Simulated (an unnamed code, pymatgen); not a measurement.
**What does TlAsPb3 look like in a diffractometer?**

Space group Pm-3m (no. 221), a = 5.6264 Å.

| site | atom | x | y | z |
| --- | --- | --- | --- | --- |
| 3c | Pb | 0 | 1/2 | 1/2 |
| 1a | Tl | 0 | 0 | 0 |
| 1b | As | 1/2 | 1/2 | 1/2 |

A made-up structure: cell and coordinates come from a r2SCAN relaxation of a made-up starting structure.

Q: Which lines appear with neutrons of λ = 1.909 Å between 10° and 150°, and how strong are they (lines of intensity 0.5 or more; isotropic B of 0.57 Å² (Pb), 0.45 Å² (Tl) and 0.7 Å² (As))?

```csv
2θ (°),d (Å),I,hkl
19.535,5.6264,10.3,100
27.763,3.9785,7.1,110
34.176,3.2484,83.3,111
39.668,2.8132,96.7,200
44.586,2.5162,8.3,210
49.108,2.2970,4.9,211
57.349,1.9892,100.0,220
61.186,1.8755,5.9,"221, 300"
64.887,1.7792,3.1,310
68.479,1.6964,74.0,311
71.984,1.6242,46.5,222
75.421,1.5605,3.4,320
78.804,1.5037,4.6,321
85.467,1.4066,27.8,400
88.769,1.3646,5.4,"322, 410"
92.068,1.3262,2.9,"411, 330"
95.373,1.2908,49.3,331
98.696,1.2581,96.8,420
102.050,1.2278,4.7,421
105.445,1.1996,1.8,332
112.423,1.1485,91.2,422
116.040,1.1253,2.8,"430, 500"
119.773,1.1034,5.2,"431, 510"
123.650,1.0828,61.9,"511, 333"
132.008,1.0448,7.1,"432, 520"
136.619,1.0272,3.9,521
147.343,0.9946,63.0,440
```

The strongest lines are 220 at 57.35°, 420 at 98.70° and 200 at 39.67°. Calculated with pymatgen: kinematic powder neutron diffraction, constant wavelength, bound coherent scattering lengths of natural elements, Lorentz factor 1/(sin² θ cos θ), nuclear scattering alone.

Intensity goes as |F|² × multiplicity × Lorentz factor, with F = Σ b exp(−B s²) × Σ exp 2πi(hx + ky + lz) over the elements, s = sin θ/λ (b in fm):

| hkl | s (Å⁻¹) | Pb: b·T × phase sum | Tl: b·T × phase sum | As: b·T × phase sum | abs F | m | L | I |
| --- | --- | --- | --- | --- | --- | --- | --- | --- |
| 220 | 0.251 | 9.07 × (3.00) | 8.53 × (1.00) | 6.30 × (1.00) | 42.0 | 12 | 5.0 | 100.0 |
| 400 | 0.355 | 8.75 × (3.00) | 8.29 × (1.00) | 6.02 × (1.00) | 40.6 | 6 | 3.0 | 27.8 |
| 110 | 0.126 | 9.32 × (-1.00) | 8.71 × (1.00) | 6.51 × (1.00) | 5.9 | 12 | 17.9 | 7.1 |

For 220, |F| is 100 % of what all atoms in phase would give; for 110 it is 14 %.

Wall times of the underlying runs (TlAsPb3), all on 4 threads of Arm Neoverse V2, shared host:

| program | run | level | atoms | k-mesh | cutoff | wall time |
| --- | --- | --- | --- | --- | --- | --- |
| pymatgen | neutron powder pattern | – | – | – | – | 1.2 s |
| unnamed code | cell relaxation | r2SCAN | 5 | 6×6×6 | 500 eV | 27 s |

[Logs are printed without paths, hosts, clocks, repeated set-up lines and the standing remarks that a program may print on its own settings, such as how far it seeks lower states.]

[A formula made up here can match a known compound.]
